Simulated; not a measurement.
# Al(110) / 1 × (1 Ag(110), 1 Al(110)) / Al(110): do interface resistances add?, part 2 of 2

Wanted: transmission through repeats of Al(110) / 1 × (1 Ag(110), 1 Al(110)) / Al(110).

unnamed code; plane-wave DFT, PBE, PAW files; ballistic transport by layer matching (Landauer), zero bias.

So far, transmission per spin nearest the Fermi level: step 2 (with 1 film) 1.39; step 3 (15 atoms, bilayers 2) 1.15.

## Step 4: With 4 films, k-mesh 13×9×1, bilayers 4

The stack now holds 4 films; the k-mesh follows the cell, and the energies span -0.27 to 0.27 eV.

System of this step: Al(110) / 4 × (1 Ag(110), 1 Al(110)) / Al(110). The cell holds 19 atoms: 15 Al and 4 Ag. Its edges and angles: a = 2.862 Å, b = 4.048 Å, c = 27.468 Å, α = 85.8°, β = 87.0°, γ = 90.0°. It derives from Al and Ag. Regions: lead, 12 atoms (12 Al); films, 7 atoms (4 Ag and 3 Al). The structure is stacked along c, and the current runs across the ab planes.

File input.yaml:

```yaml
crystal:
  lattice:
    - [2.862347037, 0.0, 0.0]
    - [0.0, 4.04797, 0.0]
    - [1.4311735185, 2.023985, 27.356029647]
  atoms:
    - { symbol: Al, position: [0.9869208586, 0.9869208586, 0.0261582828] }
    - { symbol: Al, position: [0.4607625758, 0.4607625758, 0.0784748483] }
    - { symbol: Al, position: [0.934604293, 0.934604293, 0.1307914139] }
    - { symbol: Al, position: [0.4084460103, 0.4084460103, 0.1831079795] }
    - { symbol: Al, position: [0.8822877275, 0.8822877275, 0.235424545] }
    - { symbol: Al, position: [0.3561294447, 0.3561294447, 0.2877411106] }
    - { symbol: Ag, position: [0.8295970835, 0.8295970835, 0.3408058329] }
    - { symbol: Al, position: [0.3030647224, 0.3030647224, 0.3938705553] }
    - { symbol: Ag, position: [0.7765323612, 0.7765323612, 0.4469352776] }
    - { symbol: Al, position: [0.25, 0.25, 0.5] }
    - { symbol: Ag, position: [0.7234676388, 0.7234676388, 0.5530647224] }
    - { symbol: Al, position: [0.1969352776, 0.1969352776, 0.6061294447] }
    - { symbol: Ag, position: [0.6704029165, 0.6704029165, 0.6591941671] }
    - { symbol: Al, position: [0.1438705553, 0.1438705553, 0.7122588894] }
    - { symbol: Al, position: [0.6177122725, 0.6177122725, 0.764575455] }
    - { symbol: Al, position: [0.0915539897, 0.0915539897, 0.8168920205] }
    - { symbol: Al, position: [0.565395707, 0.565395707, 0.8692085861] }
    - { symbol: Al, position: [0.0392374242, 0.0392374242, 0.9215251517] }
    - { symbol: Al, position: [0.5130791414, 0.5130791414, 0.9738417172] }
kpoints:
  mp_grid: { grid: [13, 9, 1] }
hamiltonian:
  xc: pbe
scf:
  occupations: { method: fermi_dirac, width: 0.1 }
output:
  transmission:
    leads: [[0, 1]]
    kmesh: [26, 18]
    e_range: [-0.27, 0.27]
    de: 0.036
  write_potential: true
  write_density: true
  volumetric_format: npy
```

The run is started by

```
$ dft run input.yaml --threads 4 --pin off --max-ram 8192MiB --backend cpu --events-out ev --progress --plain --runs-dir out
```

Numbers of over 12 decimals in the logs are rounded to 6 here.

Log:

```text
[...]
Crystal: 19 atoms, lattice volume = 316.966 Å³
Basis set: ecut = 420 eV, 6229 PW (Γ)
Bands: 80, of which v1, the nominal top of the filled ones, is band 61 counted from 1 (60 counted from 0)
Symmetry: 2 space group operations
k-points: 59 of 117
[...]
--- Transmission ---
  basis      : 101 plane waves across, 35 finite elements along
  points     : 236, standing for a mesh of 26 x 18
[...]
filled         : 36.3 meV under the level at which it is neutral
    channels       : 2.190171e0 a spin
[...]
slowest decay  : 0.0120 /Å at (0.3462, 0.5000)
  junction   : crystal 0 to crystal 0, 0.00 to 24.49 Å
    transmission   : 9.730181e-1 a spin
[...]
resistance     : 8.5218e-4 Ω µm² beyond half of each lead's own
[key lines of the parts left out:]
SCF converged after 8 iterations
Free energy (F): -38424.844047 eV
Fermi energy:    10.137893 eV
```

Wall time 4.7 min (4 threads of Arm Neoverse V2, shared host); peak memory 1.4 GiB.

Numbers from this step:

```yaml
free_energy: -38424.8440 eV
energy_at_zero_smearing: -38424.7237 eV
fermi_energy: 10.14 eV
step_of_the_lead_s_potential: 19.8 meV
estimated_errors_of_the_lead_s_conductance: 0, 7, 0.5 % (band edges, k-mesh, distance from neutral)
lead_conductance_per_cell: 2.165 G₀
conductance_of_the_junction: 6.48e14 S/m²
junction_conductance_per_cell: 0.9692 G₀
estimated_errors_of_the_junction_s_conductance: 0.1, 0.2, 7.7, 7, 1.9 % (energy step, band edges, k-mesh, leads' steps, distance from neutral)
area_resistance_that_the_stack_adds_contact_term_taken_off_spin_by_spin: 0.8522 fΩ m²
```

Per spin. Table of transmission, zone mean by energy, zero at the Fermi level:

| energy (eV) | transmission, zone mean |
| --- | --- |
| -0.270 | 0.907 |
| -0.234 | 0.907 |
| -0.198 | 0.913 |
| -0.162 | 0.926 |
| -0.126 | 0.916 |
| -0.090 | 0.923 |
| -0.054 | 0.930 |
| -0.018 | 0.965 |
| 0.018 | 0.973 |
| 0.054 | 0.998 |
| 0.090 | 1.01 |
| 0.126 | 1.03 |
| 0.162 | 1.04 |
| 0.198 | 1.02 |
| 0.234 | 1.05 |
| 0.270 | 1.07 |

The conductance of the junction is 6.5e14 S/m², 16 % under the 7.7e14 S/m² of the last finished run.

## Step 5: With 6 films, k-mesh 13×9×1, bilayers 6

The stack now holds 6 films; the k-mesh follows the cell, and the energies span -0.27 to 0.27 eV.

System of this step: Al(110) / 6 × (1 Ag(110), 1 Al(110)) / Al(110). The cell holds 23 atoms: 17 Al and 6 Ag. Its edges and angles: a = 2.862 Å, b = 4.048 Å, c = 33.255 Å, α = 86.5°, β = 87.5°, γ = 90.0°. It derives from Al and Ag. Regions: lead, 12 atoms (12 Al); films, 11 atoms (6 Ag and 5 Al). The structure is stacked along c, and the current runs across the ab planes.

File input.yaml:

```yaml
crystal:
  lattice:
    - [2.862347037, 0.0, 0.0]
    - [0.0, 4.04797, 0.0]
    - [1.4311735185, 2.023985, 33.1625901187]
  atoms:
    - { symbol: Al, position: [0.9892109338, 0.9892109338, 0.0215781324] }
    - { symbol: Al, position: [0.4676328014, 0.4676328014, 0.0647343971] }
    - { symbol: Al, position: [0.9460546691, 0.9460546691, 0.1078906618] }
    - { symbol: Al, position: [0.4244765367, 0.4244765367, 0.1510469266] }
    - { symbol: Al, position: [0.9028984043, 0.9028984043, 0.1942031913] }
    - { symbol: Al, position: [0.381320272, 0.381320272, 0.2373594561] }
    - { symbol: Ag, position: [0.85943356, 0.85943356, 0.28113288] }
    - { symbol: Al, position: [0.337546848, 0.337546848, 0.324906304] }
    - { symbol: Ag, position: [0.815660136, 0.815660136, 0.368679728] }
    - { symbol: Al, position: [0.293773424, 0.293773424, 0.412453152] }
    - { symbol: Ag, position: [0.771886712, 0.771886712, 0.456226576] }
    - { symbol: Al, position: [0.25, 0.25, 0.5] }
    - { symbol: Ag, position: [0.728113288, 0.728113288, 0.543773424] }
    - { symbol: Al, position: [0.206226576, 0.206226576, 0.587546848] }
    - { symbol: Ag, position: [0.684339864, 0.684339864, 0.631320272] }
    - { symbol: Al, position: [0.162453152, 0.162453152, 0.675093696] }
    - { symbol: Ag, position: [0.64056644, 0.64056644, 0.71886712] }
    - { symbol: Al, position: [0.118679728, 0.118679728, 0.7626405439] }
    - { symbol: Al, position: [0.5971015957, 0.5971015957, 0.8057968087] }
    - { symbol: Al, position: [0.0755234633, 0.0755234633, 0.8489530734] }
    - { symbol: Al, position: [0.5539453309, 0.5539453309, 0.8921093382] }
    - { symbol: Al, position: [0.0323671986, 0.0323671986, 0.9352656029] }
    - { symbol: Al, position: [0.5107890662, 0.5107890662, 0.9784218676] }
kpoints:
  mp_grid: { grid: [13, 9, 1] }
hamiltonian:
  xc: pbe
scf:
  occupations: { method: fermi_dirac, width: 0.1 }
output:
  transmission:
    leads: [[0, 1]]
    kmesh: [26, 18]
    e_range: [-0.27, 0.27]
    de: 0.036
  write_potential: true
  write_density: true
  volumetric_format: npy
```

Log:

```text
[...]
Crystal: 23 atoms, lattice volume = 384.245 Å³
Basis set: ecut = 420 eV, 7537 PW (Γ)
Bands: 106, of which v1, the nominal top of the filled ones, is band 83 counted from 1 (82 counted from 0)
Symmetry: 2 space group operations
k-points: 59 of 117
[...]
--- Transmission ---
  basis      : 101 plane waves across, 42 finite elements along
  points     : 236, standing for a mesh of 26 x 18
[...]
filled         : 20.4 meV under the level at which it is neutral
    channels       : 2.185897e0 a spin
[...]
slowest decay  : 0.0085 /Å at (0.5000, 0.3333)
  junction   : crystal 0 to crystal 0, -0.00 to 30.30 Å
    transmission   : 9.100146e-1 a spin
[...]
resistance     : 9.6478e-4 Ω µm² beyond half of each lead's own
[key lines of the parts left out:]
SCF converged after 8 iterations
Free energy (F): -54681.060606 eV
Fermi energy:    10.687236 eV
```

Wall time 5.6 min (4 threads); peak memory 2.1 GiB.

Numbers from this step:

```yaml
free_energy: -54681.0606 eV
energy_at_zero_smearing: -54680.9168 eV
fermi_energy: 10.69 eV
step_of_the_lead_s_potential: 19.2 meV
estimated_errors_of_the_lead_s_conductance: 0, 7, 0.2 % (band edges, k-mesh, distance from neutral)
lead_conductance_per_cell: 2.172 G₀
conductance_of_the_junction: 6.05e14 S/m²
junction_conductance_per_cell: 0.9046 G₀
estimated_errors_of_the_junction_s_conductance: 0.2, 0.1, 7.3, 6.8, 0.8 % (energy step, band edges, k-mesh, leads' steps, distance from neutral)
area_resistance_that_the_stack_adds_contact_term_taken_off_spin_by_spin: 0.9648 fΩ m²
```

Per spin. Transmission, zone mean against energy, zero at the Fermi level:

| energy (eV) | transmission, zone mean |
| --- | --- |
| -0.270 | 0.846 |
| -0.234 | 0.864 |
| -0.198 | 0.876 |
| -0.162 | 0.854 |
| -0.126 | 0.870 |
| -0.090 | 0.882 |
| -0.054 | 0.889 |
| -0.018 | 0.897 |
| 0.018 | 0.910 |
| 0.054 | 0.924 |
| 0.090 | 0.938 |
| 0.126 | 0.960 |
| 0.162 | 1.01 |
| 0.198 | 1.02 |
| 0.234 | 1.04 |
| 0.270 | 1.05 |

The conductance of the junction is 6.0e14 S/m², 6.7 % under the 6.5e14 S/m² of the last finished run, within the error estimates, leads' steps apart, of 7.7 and 7.3 %.

## Step 6: With 8 films, k-mesh 13×9×1, bilayers 8

The stack now holds 8 films; the k-mesh follows the cell, and the energies span -0.27 to 0.27 eV.

System of this step: Al(110) / 8 × (1 Ag(110), 1 Al(110)) / Al(110). The cell holds 27 atoms: 19 Al and 8 Ag. Its edges and angles: a = 2.862 Å, b = 4.048 Å, c = 39.048 Å, α = 87.0°, β = 87.9°, γ = 90.0°. It derives from Al and Ag. Regions: lead, 12 atoms (12 Al); films, 15 atoms (8 Ag and 7 Al). The structure is stacked along c, and the current runs across the ab planes.

File input.yaml:

```yaml
crystal:
  lattice:
    - [2.862347037, 0.0, 0.0]
    - [0.0, 4.04797, 0.0]
    - [1.4311735185, 2.023985, 38.9691505903]
  atoms:
    - { symbol: Al, position: [0.9908185482, 0.9908185482, 0.0183629037] }
    - { symbol: Al, position: [0.4724556445, 0.4724556445, 0.0550887111] }
    - { symbol: Al, position: [0.9540927408, 0.9540927408, 0.0918145185] }
    - { symbol: Al, position: [0.4357298371, 0.4357298371, 0.1285403258] }
    - { symbol: Al, position: [0.9173669334, 0.9173669334, 0.1652661332] }
    - { symbol: Al, position: [0.3990040297, 0.3990040297, 0.2019919406] }
    - { symbol: Ag, position: [0.880378526, 0.880378526, 0.239242948] }
    - { symbol: Al, position: [0.3617530223, 0.3617530223, 0.2764939555] }
    - { symbol: Ag, position: [0.8431275186, 0.8431275186, 0.3137449629] }
    - { symbol: Al, position: [0.3245020148, 0.3245020148, 0.3509959703] }
    - { symbol: Ag, position: [0.8058765111, 0.8058765111, 0.3882469777] }
    - { symbol: Al, position: [0.2872510074, 0.2872510074, 0.4254979852] }
    - { symbol: Ag, position: [0.7686255037, 0.7686255037, 0.4627489926] }
    - { symbol: Al, position: [0.25, 0.25, 0.5] }
    - { symbol: Ag, position: [0.7313744963, 0.7313744963, 0.5372510074] }
    - { symbol: Al, position: [0.2127489926, 0.2127489926, 0.5745020148] }
    - { symbol: Ag, position: [0.6941234889, 0.6941234889, 0.6117530223] }
    - { symbol: Al, position: [0.1754979852, 0.1754979852, 0.6490040297] }
    - { symbol: Ag, position: [0.6568724814, 0.6568724814, 0.6862550371] }
    - { symbol: Al, position: [0.1382469777, 0.1382469777, 0.7235060445] }
    - { symbol: Ag, position: [0.619621474, 0.619621474, 0.760757052] }
    - { symbol: Al, position: [0.1009959703, 0.1009959703, 0.7980080594] }
    - { symbol: Al, position: [0.5826330666, 0.5826330666, 0.8347338668] }
    - { symbol: Al, position: [0.0642701629, 0.0642701629, 0.8714596742] }
    - { symbol: Al, position: [0.5459072592, 0.5459072592, 0.9081854815] }
    - { symbol: Al, position: [0.0275443555, 0.0275443555, 0.9449112889] }
    - { symbol: Al, position: [0.5091814518, 0.5091814518, 0.9816370963] }
kpoints:
  mp_grid: { grid: [13, 9, 1] }
hamiltonian:
  xc: pbe
scf:
  occupations: { method: fermi_dirac, width: 0.1 }
output:
  transmission:
    leads: [[0, 1]]
    kmesh: [26, 18]
    e_range: [-0.27, 0.27]
    de: 0.036
  write_potential: true
  write_density: true
  volumetric_format: npy
```

Log:

```text
[...]
Crystal: 27 atoms, lattice volume = 451.524 Å³
Basis set: ecut = 420 eV, 8841 PW (Γ)
Bands: 132, of which v1, the nominal top of the filled ones, is band 105 counted from 1 (104 counted from 0)
Symmetry: 2 space group operations
k-points: 59 of 117
[...]
--- Transmission ---
  basis      : 101 plane waves across, 49 finite elements along
  points     : 236, standing for a mesh of 26 x 18
[...]
filled         : 16.6 meV under the level at which it is neutral
    channels       : 2.185897e0 a spin
[...]
slowest decay  : 0.0101 /Å at (0.5000, 0.3333)
  junction   : crystal 0 to crystal 0, -0.00 to 36.11 Å
    transmission   : 9.621362e-1 a spin
[...]
resistance     : 9.1038e-4 Ω µm² beyond half of each lead's own
[key lines of the parts left out:]
SCF converged after 8 iterations
Free energy (F): -70937.192795 eV
Fermi energy:    11.064811 eV
```

The job ended after 6.7 min (4 threads; peak memory 2.8 GiB; 25 min of CPU time).

Numbers from this step:

- free energy: -70937.1928 eV
- energy at zero smearing: -70937.0220 eV
- Fermi energy: 11.06 eV
- step of the lead's potential: 19 meV
- estimated errors of the lead's conductance: 0, 7, 0.1 % (band edges, k-mesh, distance from neutral)
- lead conductance per cell: 2.173 G₀
- conductance of the junction: 6.26e14 S/m²
- junction conductance per cell: 0.9355 G₀
- estimated errors of the junction's conductance: 0.1, 0.1, 8, 9.3, 0.9 % (energy step, band edges, k-mesh, leads' steps, distance from neutral)
- area resistance that the stack adds (contact term taken off, spin by spin): 0.9104 fΩ m²

Per spin. The transmission, zone mean by energy, zero at the Fermi level:

| energy (eV) | transmission, zone mean |
| --- | --- |
| -0.270 | 0.762 |
| -0.234 | 0.769 |
| -0.198 | 0.784 |
| -0.162 | 0.788 |
| -0.126 | 0.803 |
| -0.090 | 0.857 |
| -0.054 | 0.878 |
| -0.018 | 0.943 |
| 0.018 | 0.962 |
| 0.054 | 0.959 |
| 0.090 | 0.941 |
| 0.126 | 0.957 |
| 0.162 | 0.957 |
| 0.198 | 0.961 |
| 0.234 | 0.994 |
| 0.270 | 1.01 |

The conductance of the junction is 6.3e14 S/m², 3.4 % over the 6.0e14 S/m² of the last finished run, within the error estimates, leads' steps apart, of 7.3 and 8 %.

## Step 7: All levels side by side

Times are for 4 threads of Arm Neoverse V2, shared host. Results by setting:

| no. | bilayers | area resistance that the stack adds (contact term taken off, spin by spin) (fΩ m²) | conductance of the junction (S/m²) | time | memory (GiB) |
| --- | --- | --- | --- | --- | --- |
| 1 | 1 | 0.3856 | 9.31e14 | 7.4 min | 1.0 |
| 2 | 2 | 0.6067 | 7.72e14 | 3.7 min | 1.3 |
| 3 | 4 | 0.8522 | 6.48e14 | 4.7 min | 1.4 |
| 4 | 6 | 0.9648 | 6.05e14 | 5.6 min | 2.1 |
| 5 | 8 | 0.9104 | 6.26e14 | 6.7 min | 2.8 |

## Step 8: Outcome

| Item | Value |
| --- | --- |
| area resistance, 1 film | 0.386 fΩ m² |
| area resistance, 2 films | 0.607 fΩ m² |
| area resistance, 4 films | 0.852 fΩ m² |
| area resistance, 6 films | 0.965 fΩ m² |
| area resistance, 8 films | 0.910 fΩ m² |

The stack adds 0.39 fΩ m² with 1 film and 0.91 fΩ m² with 8. From 2 to 8 films it grows by 50 %. The last film adds -0.027 fΩ m², against 0.39 per film at the start: coherent reflections don't add like series resistors. Atoms sit on ideal sites and aren't relaxed. Ag(110) is compressed by 0.94 % in plane to fit Al(110), at its own atomic volume. 1 further run is left out: refused by the program, or repeats without effect or without named leads.

[Logs are printed without paths, hosts, clocks, repeated set-up lines and the standing remarks that a program may print on its own settings, such as how far it seeks lower states.]

[Hosts, paths, dates, database ids (printed as entryN), source tags and the programs' standing remarks are cut or masked in the printed files.]
